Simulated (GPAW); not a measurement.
Entries from a set of simulations; values are calculated unless marked as measured.

### W2NS2 MXene monolayer: work function by functional and basis

The cell holds 5 atoms: 2 S, 2 W and 1 N. Cell: a = 3.003 Å, b = 3.003 Å, c = 22.162 Å, α = 90.0°, β = 90.0°, γ = 120.0°. Vacuum lies along c.

- method: GPAW, PAW setups; slab in vacuum (and 2 further levels or steps)
- program: GPAW 26.7.0
- settings of one run: mode pw, cutoff 500 eV, PBE, k mesh (12, 12), fermi-dirac smearing, smearing width 0.05 eV, nbands 160, dipole on, probe 5.8 Å, vac 8 Å
- cost: 10 runs, 36 min in all on 1 thread of Arm Neoverse V1, shared host (the runs of this entry)
- notes: The cell holds an odd number of electrons, so without spin polarisation it must come out metallic and without a moment, whatever its true state. The layer’s cell and atoms come from the relaxation; spin-orbit coupling and temperature are left out.
- work function, upper and lower face: 4.998 and 4.982 eV
- dipole along the normal: -6.5e-4 e Å

With plane waves and PBE the work function is 5.00 eV on the upper face and 4.98 eV on the lower. Over the sound runs of the table the upper face's work function spans 4.894 (revPBE) to 5.420 eV (vdW-DF2).

[Hosts, paths, dates, database ids (printed as entryN), source tags and the programs' standing remarks are cut or masked in the printed files.]
